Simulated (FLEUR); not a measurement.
# 1 ML Co on Au(111), 3 substrate layers: from one collinear state to anisotropy, part 2 of 2

Aim: the anisotropy of 1 ML Co on Au(111), 3 substrate layers from single passes in the potential of one collinear state.

FLEUR MaX-R8.1; PBE; all-electron FLAPW film, Dirac cores, scalar-relativistic bands.

So far. Step 2 (Reference state): After 67 cycles the largest moment stands at 1.95 μB.

## (5) Spin–orbit coupling, moments along z

Level of this step: PBE; all-electron FLAPW film, Dirac cores, scalar-relativistic bands with spin-orbit coupling (FLEUR).

Spin–orbit coupling ties the spins to the lattice and lets orbital moments form.

A new self-consistent run of the start ferro +, with the moments along z. The k list default-1 (kpts.xml, not shown) is a Γ-centred 26×26×1 mesh.

inp.xml

```
<?xml version="1.0" encoding="UTF-8" standalone="no"?>
<fleurInput fleurInputVersion="0.39">
   <comment>
      CoAu3
   </comment>
   <calculationSetup>
      <cutoffs Kmax="3.6" Gmax="10.8" GmaxXC="10.8" numbands="148"/>
      <scfLoop itmax="150" minDistance="0.00002" maxIterBroyd="15" imix="Anderson" alpha="0.03" precondParam="0.0" spinf="2.0" sdNocoIR="T"/>
      <coreElectrons ctail="T" frcor="F" kcrel="0" coretail_lmax="0"/>
      <xcFunctional name="pbe" relativisticCorrections="F"/>
      <magnetism jspins="2"/>
      <soc l_soc="T" theta="0.0" phi="0.0" spav="F"/>
      <expertModes spex="0" secvar="F"/>
      <geometryOptimization l_f="F" forcealpha="1.0" forcemix="BFGS" epsdisp="0.00001" epsforce="0.00001"/>
      <ldaU l_linMix="F" mixParam="0.05" spinf="1.0"/>
   </calculationSetup>
   <cell>
      <bzIntegration valenceElectrons="68.0" mode="hist" fermiSmearingEnergy="0.00183747">
         <kPointListSelection listName="default-1"/>
         <xi:include xmlns:xi="http://www.w3.org/2001/XInclude" href="kpts.xml"> </xi:include>
      </bzIntegration>
      <xi:include xmlns:xi="http://www.w3.org/2001/XInclude" href="sym.xml"> </xi:include>
      <filmLattice scale="1.0" dVac="18.54" dTilda="21.04">
         <bravaisMatrixFilm>
            <row-1>    5.4494027270181657     0.0000001156701361</row-1>
            <row-2>   -2.7247014636929130     4.7193211392160981</row-2>
         </bravaisMatrixFilm>
         <vacuumEnergyParameters vacuum="1" spinUp="-.25" spinDown="-.25"/>
         <vacuumEnergyParameters vacuum="2" spinUp="-.25" spinDown="-.25"/>
      </filmLattice>
   </cell>
   <atomSpecies>
      <species name="Gold (Au)" element="Au" atomicNumber="79">
         <mtSphere radius="2.42" gridPoints="801" logIncrement="0.017"/>
         <atomicCutoffs lmax="10" lnonsphr="8"/>
         <electronConfig flipSpins="F">
            <coreConfig>(1s1/2) (2s1/2) (2p1/2) (2p3/2) (3s1/2) (3p1/2) (3p3/2) (4s1/2) (3d3/2) (3d5/2) (4p1/2) (4p3/2) (5s1/2) (4d3/2) (4d5/2) (4f5/2) (4f7/2)</coreConfig>
            <valenceConfig>(5p1/2) (5p3/2) (6s1/2) (5d3/2) (5d5/2)</valenceConfig>
            <stateOccupation state="(6s1/2)" spinUp="0.500000" spinDown="0.500000"/>
         </electronConfig>
         <energyParameters s="6" p="6" d="5" f="5"/>
         <lo type="SCLO" l="1" n="5" eDeriv="0"/>
      </species>
      <species name="Cobalt (Co2.001" element="Co" atomicNumber="27">
         <mtSphere radius="2.42" gridPoints="801" logIncrement="0.015"/>
         <atomicCutoffs lmax="10" lnonsphr="8"/>
         <electronConfig flipSpins="F">
            <coreConfig>(1s1/2) (2s1/2) (2p1/2) (2p3/2)</coreConfig>
            <valenceConfig>(3s1/2) (3p1/2) (3p3/2) (4s1/2) (3d3/2) (3d5/2)</valenceConfig>
            <stateOccupation state="(3d3/2)" spinUp="1.5005" spinDown="1.2995"/>
            <stateOccupation state="(3d5/2)" spinUp="3.0" spinDown="1.2"/>
         </electronConfig>
         <energyParameters s="4" p="4" d="3" f="4"/>
         <lo type="SCLO" l="0" n="3" eDeriv="0"/>
         <lo type="SCLO" l="1" n="3" eDeriv="0"/>
      </species>
   </atomSpecies>
   <atomGroups>
      <atomGroup species="Gold (Au)">
         <filmPos label="                   1">.0000000000 .0000000000 -6.4481936802</filmPos>
         <force calculate="T" relaxXYZ="TTT"/>
      </atomGroup>
      <atomGroup species="Gold (Au)">
         <filmPos label="                   2">-1.000/3.000 1.000/3.000 -1.9986382067</filmPos>
         <force calculate="T" relaxXYZ="TTT"/>
      </atomGroup>
      <atomGroup species="Gold (Au)">
         <filmPos label="                   3">1.000/3.000 -1.000/3.000 2.4508779143</filmPos>
         <force calculate="T" relaxXYZ="TTT"/>
      </atomGroup>
      <atomGroup species="Cobalt (Co2.001">
         <filmPos label="                   4">.0000000000 .0000000000 6.4481936802</filmPos>
         <force calculate="T" relaxXYZ="TTT"/>
      </atomGroup>
   </atomGroups>
   <output dos="F" band="F" slice="F">
      <bandDOS minEnergy="-.5*Htr" maxEnergy="0.5*Htr" sigma="0.015" storeEVData="T"/>
      <plotting iplot="0" polar="F">
         <plot TwoD="T" vec1="  1.0  0.0  0.0" vec2="  0.0  1.0  0.0" vec3="  0.0  0.0  1.0" zero="  0.0  0.0 -0.5" file="plot"/>
      </plotting>
      <moessbauerParams electricFieldGradient="F" isomerShift="F" coreHyperfine="F" valenceHyperfine="F"/>
   </output>
</fleurInput>
```

crystal.txt

```
CoAu3
&input film=T cartesian=F /
2.88369973621  0.00000006121  0.00000000000
-1.44184992112  2.49735719784  0.00000000000
0.00000000000  0.00000000000  1.00000000000
1.8897261246
1.0 1.0 1.0

4
79 0.00000000000  0.00000000000  -6.44819368024
79 0.66666666667  0.33333333333  -1.99863820668
79 0.33333333333  0.66666666667  2.45087791431
27 0.00000000000  0.00000000000  6.44819368024 : 2.001

&soc 0.0000000 0.0000000 /
&kpt div1=26 div2=26 div3=1 gamma=T /
```

Launch:

```sh
$ OMP_NUM_THREADS=1 inpgen -f crystal.txt > inpgen.log  # inp.xml is then edited as shown
$ OMP_NUM_THREADS=1 mpirun -n 4 fleur_MPI > fleur.log
```

Output:

```text
[banner, memory and clock lines left out]
Welcome to FLEUR        (www.flapw.de)
      MaX-Release 8.1          (www.max-centre.eu)

 ========== k-point set info ==========
 Selected k-point list: default-1
 k-point list type: mesh
 0 x 0 x 0
 Number of k points: 228

 [... set-up left out ...]
 Iteration:     1   Distance:      44.20358803 me/bohr^3
 Iteration:     2   Distance:      34.88544241 me/bohr^3
 Iteration:     3   Distance:      24.40986483 me/bohr^3
 Iteration:     4   Distance:      22.86935206 me/bohr^3
 Iteration:     5   Distance:      11.14328471 me/bohr^3
 Iteration:     6   Distance:      14.37827537 me/bohr^3
 Iteration:     7   Distance:       9.44167981 me/bohr^3
 Iteration:     8   Distance:       5.62681480 me/bohr^3
 Iteration:     9   Distance:       3.83395659 me/bohr^3
 Iteration:    10   Distance:       3.43550758 me/bohr^3
[... 43 iterations left out ...]
 Iteration:    54   Distance:       0.00041126 me/bohr^3
 Iteration:    55   Distance:       0.00025281 me/bohr^3
 Iteration:    56   Distance:       0.00024790 me/bohr^3
 Iteration:    57   Distance:       0.00006028 me/bohr^3
 Iteration:    58   Distance:       0.00005920 me/bohr^3
 Iteration:    59   Distance:       0.00005854 me/bohr^3
 Iteration:    60   Distance:       0.00006219 me/bohr^3
 Iteration:    61   Distance:       0.00006387 me/bohr^3
 Iteration:    62   Distance:       0.00002428 me/bohr^3
 Iteration:    63   Distance:       0.00001488 me/bohr^3

 ********************************************************************
 Run finished successfully
 Stop message:
   all done
 ********************************************************************

--- out.xml (last complete iteration) ---
<iteration numberForCurrentRun="   63" overallNumber="   63">
         [... left out ...]
         <bandgap value="0.0031316386" units="eV"/>
         <sumValenceSingleParticleEnergies value="-75.4919638263" units="Htr"/>
         <FermiEnergy value="-0.1788397731" units="Htr"/>
         [... left out ...]
         <magneticMomentsInMTSpheres units="muBohr">
            <globalMagMoment atomType="1" vec="0.00000   0.00000   0.00372"/>
            <globalMagMoment atomType="2" vec="0.00000   0.00000  -0.00344"/>
            <globalMagMoment atomType="3" vec="0.00000   0.00000   0.01692"/>
            <globalMagMoment atomType="4" vec="0.00000   0.00000   1.98947"/>
         </magneticMomentsInMTSpheres>
         <orbitalMomentsInMTSpheres units="muBohr">
            <globalMagMoment atomType="1" vec="0.00000   0.00000   0.00170"/>
            <globalMagMoment atomType="2" vec="0.00000   0.00000  -0.00030"/>
            <globalMagMoment atomType="3" vec="0.00000   0.00000   0.00960"/>
            <globalMagMoment atomType="4" vec="0.00000   0.00000   0.15271"/>
         </orbitalMomentsInMTSpheres>
         [... left out ...]
         <totalEnergy value="   -58537.3064438838" units="Htr">
            <sumOfEigenvalues value="   -36081.1966630772">
               <coreElectrons value="-36005.7046992509"/>
               <valenceElectrons value="-75.4919638263"/>
            </sumOfEigenvalues>
         [... left out ...]
            <freeEnergy value="-58537.3076003190"/>
            <extrapolationTo0K value="-58537.3070221014"/>
         </totalEnergy>
         <densityConvergence units="me/bohr^3">
            <chargeDensity spin="1" distance="0.0000066700"/>
            <chargeDensity spin="2" distance="0.0000130852"/>
            <overallChargeDensity distance="0.0000144947"/>
            <spinDensity distance="0.0000148770"/>
         </densityConvergence>
      </iteration>
```

The job ended after 51 min (4 MPI ranks of Arm Neoverse V2, shared host; peak memory 1.5 GiB; 3.4 h of CPU time).

Spin moment in the muffin-tin sphere by atom:

| atom | spin moment in the muffin-tin sphere (μB) |
| --- | --- |
| Au1 | 0.00 |
| Au2 | 0.00 |
| Au3 | 0.02 |
| Co4 | 1.99 |

Read from the output:

```
free energy                                                       : -1592881.2869 eV
program's band gap on this mesh (in a metal only a level spacing) : 0.003132 eV
magnetization                                                     : 1.904 μB
final state                                                       : ferromagnetic
orbital moment along the spin                                     : 0.1527 μB
```

Orbital moment in the sphere, along the spin axis by atom:

| atom | orbital moment in the sphere, along the spin axis (μB) |
| --- | --- |
| Au1 | 0.002 |
| Au2 | 0.000 |
| Au3 | 0.010 |
| Co4 | 0.153 |

## (6) Results

* reference state: ferromagnetic
* largest sphere moment: 1.95 μB
* easy direction of those tried: the plane normal to z
* energy along x less z, force theorem: -1.02 meV a primitive cell
* orbital moment on the atom of largest spin, along its spin (spin–orbit run): 0.153 μB

By the force theorem the moments prefer the plane normal to z, with no direction in it resolved; shape anisotropy is not in it, and in a film it favours the plane. The difference for the second direction goes from -1.1 meV (mesh 16×16×1, 132 states, 7.9 min of CPU time) to -1.0 meV (mesh 26×26×1, 132 states, 20 min), so it is not converged. The orbital moment is parallel to the spin, as Hund's third rule has it for a shell over half filled. The state was typed, and no other order was converged beside it, so it need not be the ground state. A substrate of 3 unrelaxed layers is a model; thickness and relaxation can move these numbers.

[Logs and program files are shortened in this print: banners, set-up blocks, solver, clock and traceback lines can be left out without a mark of their own.]

[Logs are printed without paths, hosts, clocks, repeated set-up lines and the standing remarks that a program may print on its own settings, such as how far it seeks lower states.]

[Hosts, paths, dates, database ids (printed as entryN), source tags and the programs' standing remarks are cut or masked in the printed files.]

[Where a cell is said to come from a database of computed structures, the database is the Materials Project.]
